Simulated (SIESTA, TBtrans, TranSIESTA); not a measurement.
# Green-function transport: K chain with one Li atom in line, part 4 of 5

Aim: the current through K chain with one Li atom in line as the bias grows, with the potential solved under bias. The current runs along the third cell vector; the first and last atoms are layers of the leads.

SIESTA 5.4.2, TranSIESTA 5.4.2 and TBtrans 5.4.2; PBE, numerical atomic orbitals (SZP), PseudoDojo norm-conserving files converted to PSML; Green functions with half-infinite leads (the session's first sound run).

So far, transmission at the Fermi level: step 4 (T(E) at 0 V) 0.925; step 6 (bias 0.25 V) 0.916; step 8 (bias 0.5 V) 0.877; step 10 (bias 0.75 V) 0.763.

## (11) Self-consistent junction under bias, bias 1 V

This step: PBE, numerical atomic orbitals (SZP), PseudoDojo norm-conserving files converted to PSML; open system by non-equilibrium Green functions (TranSIESTA 5.4.2).

The bias moves on to 1 V from the last converged density.

Contents of DEV.fdf:

```
SystemLabel DEV
NumberOfAtoms 9
NumberOfSpecies 2
%block ChemicalSpeciesLabel
  1 19 K
  2 3 Li
%endblock ChemicalSpeciesLabel
LatticeConstant 1.0 Ang
%block LatticeVectors
  9.000000 0.000000 0.000000
  0.000000 9.000000 0.000000
  0.000000 0.000000 35.721200
%endblock LatticeVectors
AtomicCoordinatesFormat Ang
%block AtomicCoordinatesAndAtomicSpecies
  4.500000 4.500000 2.050000 1
  4.500000 4.500000 6.150000 1
  4.500000 4.500000 10.250000 1
  4.500000 4.500000 14.350000 1
  4.500000 4.500000 17.860600 2
  4.500000 4.500000 21.371200 1
  4.500000 4.500000 25.471200 1
  4.500000 4.500000 29.571200 1
  4.500000 4.500000 33.671200 1
%endblock AtomicCoordinatesAndAtomicSpecies
XC.Functional GGA
XC.Authors PBE
PAO.BasisSize SZP
PAO.EnergyShift 0.01 Ry
PAO.SplitNorm 0.15
Mesh.Cutoff 300 Ry
ElectronicTemperature 300 K
Spin non-polarized
MaxSCFIterations 120
SCF.MustConverge true
SCF.DM.Tolerance 0.002
SCF.H.Tolerance 0.03 eV
TS.SCF.DM.Tolerance 0.0001
TS.SCF.H.Tolerance 3.675e-04 Ry
SCF.Mixer.Method Pulay
SCF.Mixer.Weight 0.1
SCF.Mixer.History 4
WriteMullikenPop 1
PAO.Polarization.NonPerturbative true
%block kgrid.MonkhorstPack
  1 0 0 0.0
  0 1 0 0.0
  0 0 5 0.0
%endblock kgrid.MonkhorstPack
%block TS.Elecs
  Left
  Right
%endblock TS.Elecs
%block TS.Elec.Left
  HS ELEC.TSHS
  DM-init bulk
  chemical-potential Left
  semi-inf-direction -A3
  electrode-position 1
  bulk true
  Eta 0.0001 eV
  Out-of-core true
  tbt.Out-of-core false
%endblock TS.Elec.Left
%block TS.Elec.Right
  HS ELEC.TSHS
  DM-init bulk
  chemical-potential Right
  semi-inf-direction +A3
  electrode-position end -1
  bulk true
  Eta 0.0001 eV
  Out-of-core true
  tbt.Out-of-core false
%endblock TS.Elec.Right
%block TS.ChemPots
  Left
  Right
%endblock TS.ChemPots
%block TS.ChemPot.Left
  mu V/2
  contour.eq
    begin
      C-Left
      T-Left
    end
%endblock TS.ChemPot.Left
%block TS.Contour.C-Left
  part circle
  from -70.0 eV + V/2 to -10 kT + V/2
  points 40
  method g-legendre
%endblock TS.Contour.C-Left
%block TS.Contour.T-Left
  part tail
  from prev to inf
  points 10
  method g-fermi
%endblock TS.Contour.T-Left
%block TS.ChemPot.Right
  mu -V/2
  contour.eq
    begin
      C-Right
      T-Right
    end
%endblock TS.ChemPot.Right
%block TS.Contour.C-Right
  part circle
  from -70.0 eV - V/2 to -10 kT - V/2
  points 40
  method g-legendre
%endblock TS.Contour.C-Right
%block TS.Contour.T-Right
  part tail
  from prev to inf
  points 10
  method g-fermi
%endblock TS.Contour.T-Right
TS.Elecs.Neglect.Principal true
TS.Contours.Eq.Pole 2.5 eV
%block TS.Contours.nEq
  neq
%endblock TS.Contours.nEq
%block TS.Contour.nEq.neq
  part line
  from -|V|/2 - 5 kT to |V|/2 + 5 kT
  delta 0.02 eV
  method mid-rule
%endblock TS.Contour.nEq.neq
SaveElectrostaticPotential true
DM.UseSaveDM true
SolutionMethod transiesta
TS.Voltage 1.0 eV
TS.SCF.dQ.Converge false
TS.Contours.nEq.Eta 0.005 eV
```

Launch:

```console
$ OMP_NUM_THREADS=1 mpirun -n 4 siesta DEV.fdf > main.scf1.out
```

The program printed:

```text
[...]
initatomlists: Number of atoms, orbitals, and projectors:      9    69   152
siesta: k-grid: Number of k-points = 3
ts: Voltage                                         =    1.0000 Volts
Attempting to read DM, EDM from TSDE file... Succeeded...
InitMesh: MESH = 96 x 96 x 384 = 3538944
[...]
iscf     Eharris(eV)        E_KS(eV)     FreeEng(eV)     dDmax    Ef(eV) dHmax(eV)
[...]
ts-scf:   12    -8309.098365    -8309.105226    -8309.105226  0.000303 -2.325368  0.003324
ts-q:    38.741    17.738     0.131    17.738     0.243 -0.146E+00
[...]
ts-q:    38.741    17.738     0.131    17.738     0.243 -0.147E+00
ts-scf:   15    -8309.108281    -8309.107573    -8309.107573  0.000084 -2.325368  0.001149
[...]
SCF Convergence by DM+H criterion
max |DM_out - DM_in|         :     0.0000841420
max |H_out - H_in|      (eV) :     0.0011493916
     Q(TS) - Q(dev)          :    -0.1466450151
SCF cycle converged after 15 iterations
Total charge                  [Q]  :     74.85335
Excess charge                [dQ]  : -1.46645E-01
siesta:         Total =   -6726.138914
siesta:         Fermi =      -2.325368
dhscf: Vacuum level (max, mean) =    0.437033   -0.134358 eV
Job completed
```

Elapsed: 18 s, on 4 MPI ranks of Arm Neoverse V2, shared host; peak memory 1.2 GiB.

Electrostatic, mean over the points within 1.5 Å of the atoms' projections. Table of potential energy less that at 0 V, bias 1 V by z:

z (Å), potential energy less that at 0 V, bias 1 V (eV) and a bar from the least value:
```
        0      0.499 ##############################
        1      0.449 ############################
        2      0.389 ###########################
        3      0.321 #########################
        4      0.244 ######################
        5      0.163 ####################
        6      0.110 ##################
        7     -0.009 ###############
        8     -0.356 ####
        9     -0.476 #
       10     -0.416 ##
       11     -0.311 ######
       12     -0.175 ##########
       13     -0.079 #############
       14     -0.104 ############
       15     -0.196 #########
       16     -0.303 ######
       17     -0.368 ####
       18     -0.323 #####
       19     -0.179 ##########
       20     -0.148 ###########
       21     -0.208 #########
       22     -0.294 ######
       23     -0.376 ####
       24     -0.415 ##
       25     -0.416 ##
       26     -0.435 ##
       27     -0.474 #
       28     -0.497 
       29     -0.484 
       30     -0.434 ##
       31     -0.409 ###
       32     -0.406 ###
       33     -0.417 ##
       34     -0.440 ##
       35     -0.473 #
```

The open region is not held to a fixed charge; it ends 0.15 electron under neutrality, which is much: levels can be shifted. Over a third of the bias falls in the electrode layers or within 2 Å of them; a longer scattering region was not tried.

## (12) Transmission and current under bias, bias 1 V

This step: PBE, numerical atomic orbitals (SZP), PseudoDojo norm-conserving files converted to PSML; open system by non-equilibrium Green functions (TBtrans 5.4.2).

Contents of TBT.fdf:

```
TS.Voltage 1.0 eV
%block TBT.k
  1 0 0 0.0
  0 1 0 0.0
  0 0 1 0.0
%endblock TBT.k
%block TBT.Contour.line
  from -2.0125 eV to 2.0125 eV
  delta 0.025 eV
  method mid-rule
%endblock TBT.Contour.line
TBT.T.Bulk true
TBT.DOS.Gf true
TBT.T.Eig 3
TBT.Elecs.Eta 0.0001 eV
TBT.DOS.A true
TBT.Current.Orb true
%include DEV.fdf
```

Launch:

```console
$ OMP_NUM_THREADS=1 mpirun -n 4 tbtrans TBT.fdf > main.tbt1.out
```

The program printed:

```text
[set-up: chosen lines alone; mixer, timer, moment and ruler lines and repeats of a warning are left out throughout]
                           *  WELCOME TO TBtrans  *
reinit: Reading from file TBT.fdf
reinit: System Label: DEV
tbt: Number of transport k-points = 1
tbt: Electronic temperature (reference)             =  300.0000 K
tbt: Voltage                                        =    1.0000 Volts
tbt:           >> Electrodes <<
tbt: >> Left
tbt:   Chemical shift                               =    0.500000 eV
tbt:   Electronic temperature                       =  300.000000 K
[...]
tbt:   Chemical shift                               =   -0.500000 eV
tbt:   Electronic temperature                       =  300.000000 K
tbt:   Electrode self-energy imaginary Eta          =  0.1000E-03 eV
ts:              >> TBtrans contour <<
 Left principal cell is perfect!
 Right principal cell is perfect!
Region (5): [A]-device
  [ 3 -- 7 ]
  [ 1 -- 2 ]
  [ 3 -- 4 ]
  [ 8 -- 9 ]
  [ 6 -- 7 ]
Region (4): [TRI] device region
tbt: [memory] sum of electrode and sparse: 139.074 kB
tbt: Estimated file size of DEV.TBT.nc: 1.088 MB
[...]
Currents (ensure entire Fermi function window):
Left -> Right, V [V] / I [A]:  1.00000     V / 0.211680E-04 A
Left -> Right, V [V] / P [W]:  1.00000     V / -.602336E-05 W
```

It took 0.64 s on 4 MPI ranks; peak memory 0.2 GiB.

One spin; bias 1 V; set to 0 where a lead has no channel. The transmission by energy, zero at the mean Fermi level:

energy (eV), transmission and a bar:
```
   -2.000      0.000 
   -1.900      0.000 
   -1.800      0.000 
   -1.700      0.000 
   -1.600      0.000 
   -1.500      0.000 
   -1.400      0.000 
   -1.300      0.000 
   -1.200      0.000 
   -1.100      0.000 
   -1.000      0.000 
   -0.900      0.000 
   -0.800      0.000 
   -0.700      0.000 
   -0.600      0.000 
   -0.500      0.000 
   -0.400      0.000 
   -0.300      0.000 
   -0.200      0.000 
   -0.100      0.454 ##############
    0.000      0.741 ######################
    0.100      0.905 ###########################
    0.200      0.975 #############################
    0.300      0.984 ##############################
    0.400      0.974 #############################
    0.500      0.971 #############################
    0.600      0.980 ##############################
    0.700      0.991 ##############################
    0.775      0.994 ##############################
    0.800      0.994 ##############################
    0.900      0.984 ##############################
    1.000      0.973 #############################
    1.100      0.826 #########################
    1.200      0.001 
    1.300      0.000 
    1.400      0.000 
    1.500      0.000 
    1.600      0.135 ####
    1.700      0.233 #######
    1.800      0.255 ########
    1.825      0.257 ########
    1.900      0.251 ########
    2.000      0.216 #######
```

The current is 42.3 μA for both spins, so I/V is 0.546 G0. TBtrans prints one spin, half of that. By hand: Landauer's sum over the window from -0.5 to 0.5 eV: T at five even points is 0, 0, 0.741, 0.984, 0.971, Simpson's rule gives a mean of 0.533, and I ≈ 77.48 µS × 0.533 × 1 V = 41.3 μA, with sharp Fermi edges.

## (13) Self-consistent junction under bias, bias 1.25 V

This step: PBE, numerical atomic orbitals (SZP), PseudoDojo norm-conserving files converted to PSML; open system by non-equilibrium Green functions (TranSIESTA 5.4.2).

The bias moves on to 1.25 V from the last converged density.

DEV.fdf: that of step 11 with these lines changed.

```diff
@@ -133,3 +133,3 @@
 SolutionMethod transiesta
-TS.Voltage 1.0 eV
+TS.Voltage 1.25 eV
 TS.SCF.dQ.Converge false
```

Launch:

```console
$ OMP_NUM_THREADS=1 mpirun -n 4 siesta DEV.fdf > main.scf1.25.out
```

The program printed:

```text
[...]
initatomlists: Number of atoms, orbitals, and projectors:      9    69   152
siesta: k-grid: Number of k-points = 3
ts: Voltage                                         =    1.2500 Volts
Attempting to read DM, EDM from TSDE file... Succeeded...
InitMesh: MESH = 96 x 96 x 384 = 3538944
[...]
iscf     Eharris(eV)        E_KS(eV)     FreeEng(eV)     dDmax    Ef(eV) dHmax(eV)
[...]
ts-scf:   13    -8308.936717    -8308.942510    -8308.942510  0.000240 -2.325368  0.003244
ts-q:    38.711    17.738     0.112    17.738     0.235 -0.203E+00
[...]
ts-q:    38.711    17.738     0.112    17.738     0.235 -0.203E+00
ts-scf:   16    -8308.945156    -8308.944881    -8308.944881  0.000071 -2.325368  0.000899
[...]
SCF Convergence by DM+H criterion
max |DM_out - DM_in|         :     0.0000711484
max |H_out - H_in|      (eV) :     0.0008988772
     Q(TS) - Q(dev)          :    -0.2032860407
SCF cycle converged after 16 iterations
Total charge                  [Q]  :     74.79671
Excess charge                [dQ]  : -2.03286E-01
siesta:         Total =   -6725.976222
siesta:         Fermi =      -2.325368
dhscf: Vacuum level (max, mean) =    0.562138   -0.210544 eV
Job completed
```

Elapsed: 19 s, on 4 MPI ranks; peak memory 1.2 GiB.

Electrostatic, mean over the points within 1.5 Å of the atoms' projections. Table of potential energy less that at 0 V, bias 1.25 V by z:

| z (Å) | potential energy less that at 0 V, bias 1.25 V (eV) |
| --- | --- |
| 0 | 0.624 |
| 2 | 0.477 |
| 4 | 0.280 |
| 6 | 0.0930 |
| 8 | -0.515 |
| 10 | -0.603 |
| 12 | -0.360 |
| 14 | -0.251 |
| 16 | -0.388 |
| 18 | -0.475 |
| 20 | -0.285 |
| 22 | -0.414 |
| 24 | -0.550 |
| 26 | -0.583 |
| 28 | -0.631 |
| 30 | -0.540 |
| 32 | -0.502 |
| 34 | -0.545 |

The open region is not held to a fixed charge; it ends 0.20 electron under neutrality, which is much: levels can be shifted. Over a third of the bias falls in the electrode layers or within 2 Å of them; a longer scattering region was not tried.

## (14) Transmission and current under bias, bias 1.25 V

This step: PBE, numerical atomic orbitals (SZP), PseudoDojo norm-conserving files converted to PSML; open system by non-equilibrium Green functions (TBtrans 5.4.2).

TBT.fdf: that of step 12 with these lines changed.

```diff
@@ -1,2 +1,2 @@
-TS.Voltage 1.0 eV
+TS.Voltage 1.25 eV
 %block TBT.k
```

Launch:

```console
$ OMP_NUM_THREADS=1 mpirun -n 4 tbtrans TBT.fdf > main.tbt1.25.out
```

The program printed:

```text
[set-up: chosen lines alone; mixer, timer, moment and ruler lines and repeats of a warning are left out throughout]
                           *  WELCOME TO TBtrans  *
reinit: Reading from file TBT.fdf
reinit: System Label: DEV
tbt: Number of transport k-points = 1
tbt: Electronic temperature (reference)             =  300.0000 K
tbt: Voltage                                        =    1.2500 Volts
tbt:           >> Electrodes <<
tbt: >> Left
tbt:   Chemical shift                               =    0.625000 eV
tbt:   Electronic temperature                       =  300.000000 K
[...]
tbt:   Chemical shift                               =   -0.625000 eV
tbt:   Electronic temperature                       =  300.000000 K
tbt:   Electrode self-energy imaginary Eta          =  0.1000E-03 eV
ts:              >> TBtrans contour <<
 Left principal cell is perfect!
 Right principal cell is perfect!
Region (5): [A]-device
  [ 3 -- 7 ]
  [ 1 -- 2 ]
  [ 3 -- 4 ]
  [ 8 -- 9 ]
  [ 6 -- 7 ]
Region (4): [TRI] device region
tbt: [memory] sum of electrode and sparse: 139.074 kB
tbt: Estimated file size of DEV.TBT.nc: 1.088 MB
[...]
Currents (ensure entire Fermi function window):
Left -> Right, V [V] / I [A]:  1.25000     V / 0.220166E-04 A
Left -> Right, V [V] / P [W]:  1.25000     V / -.665252E-05 W
```

Wall time 0.64 s (4 MPI ranks); peak memory 0.2 GiB.

One spin; bias 1.25 V; set to 0 where a lead has no channel. Transmission against energy, zero at the mean Fermi level:

| energy (eV) | transmission |
| --- | --- |
| -2.000 | 0 |
| -1.800 | 0 |
| -1.600 | 0 |
| -1.400 | 0 |
| -1.200 | 0 |
| -1.000 | 0 |
| -0.800 | 0 |
| -0.600 | 0 |
| -0.400 | 0 |
| -0.200 | 0 |
| 0.000 | 0.547 |
| 0.200 | 0.903 |
| 0.400 | 0.925 |
| 0.600 | 0.975 |
| 0.650 | 0.978 |
| 0.800 | 0.959 |
| 1.000 | 0.00719 |
| 1.200 | 1.9e-4 |
| 1.400 | 1.8e-4 |
| 1.600 | 0.236 |
| 1.800 | 0.277 |
| 2.000 | 0.266 |

The current is 44.0 μA for both spins, so I/V is 0.455 G0. TBtrans prints one spin, half of that.

## (15) Self-consistent junction under bias, bias 1.5 V

This step: PBE, numerical atomic orbitals (SZP), PseudoDojo norm-conserving files converted to PSML; open system by non-equilibrium Green functions (TranSIESTA 5.4.2).

The bias moves on to 1.5 V from the last converged density.

DEV.fdf: that of step 13 with these lines changed.

```diff
@@ -133,3 +133,3 @@
 SolutionMethod transiesta
-TS.Voltage 1.25 eV
+TS.Voltage 1.5 eV
 TS.SCF.dQ.Converge false
```

Launch:

```console
$ OMP_NUM_THREADS=1 mpirun -n 4 siesta DEV.fdf > main.scf1.5.out
```

The program printed:

```text
[...]
initatomlists: Number of atoms, orbitals, and projectors:      9    69   152
siesta: k-grid: Number of k-points = 3
ts: Voltage                                         =    1.5000 Volts
Attempting to read DM, EDM from TSDE file... Succeeded...
InitMesh: MESH = 96 x 96 x 384 = 3538944
[...]
iscf     Eharris(eV)        E_KS(eV)     FreeEng(eV)     dDmax    Ef(eV) dHmax(eV)
[...]
ts-scf:   12    -8308.824345    -8308.825585    -8308.825585  0.000809 -2.325368  0.012086
ts-q:    38.672    17.738     0.096    17.738     0.233 -0.261E+00
[...]
ts-q:    38.672    17.738     0.095    17.738     0.233 -0.261E+00
ts-scf:   15    -8308.815991    -8308.816445    -8308.816445  0.000094 -2.325368  0.001805
[...]
SCF Convergence by DM+H criterion
max |DM_out - DM_in|         :     0.0000942181
max |H_out - H_in|      (eV) :     0.0018052073
     Q(TS) - Q(dev)          :    -0.2610586524
SCF cycle converged after 15 iterations
Total charge                  [Q]  :     74.73894
Excess charge                [dQ]  : -2.61059E-01
siesta:         Total =   -6725.847786
siesta:         Fermi =      -2.325368
dhscf: Vacuum level (max, mean) =    0.687243   -0.291765 eV
Job completed
```

Run time: 18 s. Hardware: 4 MPI ranks; peak memory 1.2 GiB.

Electrostatic, mean over the points within 1.5 Å of the atoms' projections. Table of potential energy less that at 0 V, bias 1.5 V by z:

| z (Å) | potential energy less that at 0 V, bias 1.5 V (eV) |
| --- | --- |
| 0 | 0.749 |
| 1 | 0.664 |
| 2 | 0.563 |
| 3 | 0.445 |
| 4 | 0.312 |
| 5 | 0.169 |
| 6 | 0.0672 |
| 7 | -0.145 |
| 8 | -0.691 |
| 9 | -0.876 |
| 10 | -0.785 |
| 11 | -0.644 |
| 12 | -0.496 |
| 13 | -0.407 |
| 14 | -0.412 |
| 15 | -0.463 |
| 16 | -0.517 |
| 17 | -0.587 |
| 18 | -0.619 |
| 19 | -0.487 |
| 20 | -0.448 |
| 21 | -0.486 |
| 22 | -0.545 |
| 23 | -0.616 |
| 24 | -0.682 |
| 25 | -0.713 |
| 26 | -0.741 |
| 27 | -0.761 |
| 28 | -0.751 |
| 29 | -0.718 |
| 30 | -0.642 |
| 31 | -0.603 |
| 32 | -0.596 |
| 33 | -0.612 |
| 34 | -0.649 |
| 35 | -0.705 |

The open region is not held to a fixed charge; it ends 0.26 electron under neutrality, which is much: levels can be shifted. The potential overshoots the leads' levels inside the junction.

## (16) Comparing the runs

The series side by side:

| bias (V) | excess charge of the open region (e) |
| --- | --- |
| 0.25 | -0.00332 |
| 0.5 | -0.0207 |
| 0.75 | -0.0862 |
| 1 | -0.147 |
| 1.25 | -0.203 |
| 1.5 | -0.261 |

The runs together. The potential energy less that at 0 V by z:

| z (Å) | 0.25 (eV) | 0.5 (eV) | 0.75 (eV) | 1 (eV) | 1.25 (eV) | 1.5 (eV) |
| --- | --- | --- | --- | --- | --- | --- |
| 0 | 0.125 | 0.250 | 0.374 | 0.499 | 0.624 | 0.749 |
| 1 | 0.119 | 0.236 | 0.341 | 0.449 | 0.557 | 0.664 |
| 2 | 0.112 | 0.221 | 0.303 | 0.389 | 0.477 | 0.563 |
| 3 | 0.106 | 0.204 | 0.259 | 0.321 | 0.385 | 0.445 |
| 4 | 0.0999 | 0.187 | 0.210 | 0.244 | 0.280 | 0.312 |
| 5 | 0.0950 | 0.172 | 0.158 | 0.163 | 0.169 | 0.169 |
| 6 | 0.0949 | 0.165 | 0.125 | 0.110 | 0.0930 | 0.0672 |
| 7 | 0.0917 | 0.147 | 0.0484 | -0.00925 | -0.0702 | -0.145 |
| 8 | 0.0544 | 0.0588 | -0.176 | -0.356 | -0.515 | -0.691 |
| 9 | 0.0321 | 0.0241 | -0.230 | -0.476 | -0.669 | -0.876 |
| 10 | 0.0255 | 0.0307 | -0.166 | -0.416 | -0.603 | -0.785 |
| 11 | 0.0277 | 0.0511 | -0.0759 | -0.311 | -0.494 | -0.644 |
| 12 | 0.0333 | 0.0720 | 0.0161 | -0.175 | -0.360 | -0.496 |
| 13 | 0.0301 | 0.0654 | 0.0507 | -0.0789 | -0.255 | -0.407 |
| 14 | 0.0117 | 0.0213 | -0.00898 | -0.104 | -0.251 | -0.412 |
| 15 | -0.0131 | -0.0383 | -0.113 | -0.196 | -0.309 | -0.463 |
| 16 | -0.0306 | -0.0813 | -0.207 | -0.303 | -0.388 | -0.517 |
| 17 | -0.0248 | -0.0699 | -0.228 | -0.368 | -0.470 | -0.587 |
| 18 | 0.00154 | -0.0108 | -0.153 | -0.323 | -0.475 | -0.619 |
| 19 | 0.0230 | 0.0434 | -0.0439 | -0.179 | -0.332 | -0.487 |
| 20 | 0.0158 | 0.0311 | -0.0374 | -0.148 | -0.285 | -0.448 |
| 21 | -0.00746 | -0.0192 | -0.100 | -0.208 | -0.334 | -0.486 |
| 22 | -0.0330 | -0.0766 | -0.180 | -0.294 | -0.414 | -0.545 |
| 23 | -0.0496 | -0.120 | -0.250 | -0.376 | -0.499 | -0.616 |
| 24 | -0.0494 | -0.128 | -0.277 | -0.415 | -0.550 | -0.682 |
| 25 | -0.0457 | -0.123 | -0.273 | -0.416 | -0.559 | -0.713 |
| 26 | -0.0496 | -0.132 | -0.286 | -0.435 | -0.583 | -0.741 |
| 27 | -0.0642 | -0.161 | -0.319 | -0.474 | -0.620 | -0.761 |
| 28 | -0.0921 | -0.206 | -0.352 | -0.497 | -0.631 | -0.751 |
| 29 | -0.113 | -0.235 | -0.358 | -0.484 | -0.605 | -0.718 |
| 30 | -0.106 | -0.218 | -0.324 | -0.434 | -0.540 | -0.642 |
| 31 | -0.105 | -0.213 | -0.309 | -0.409 | -0.508 | -0.603 |
| 32 | -0.107 | -0.215 | -0.309 | -0.406 | -0.502 | -0.596 |
| 33 | -0.111 | -0.222 | -0.318 | -0.417 | -0.516 | -0.612 |
| 34 | -0.116 | -0.231 | -0.334 | -0.440 | -0.545 | -0.649 |
| 35 | -0.121 | -0.242 | -0.357 | -0.473 | -0.589 | -0.705 |

(Part 4 of 5 ends here.)

[Logs are printed without paths, hosts, clocks, repeated set-up lines and the standing remarks that a program may print on its own settings, such as how far it seeks lower states.]

[Hosts, paths, dates, database ids (printed as entryN), source tags and the programs' standing remarks are cut or masked in the printed files.]

[The hand estimate by Mott's formula is printed only where it lies within 25 % of the full integral.]
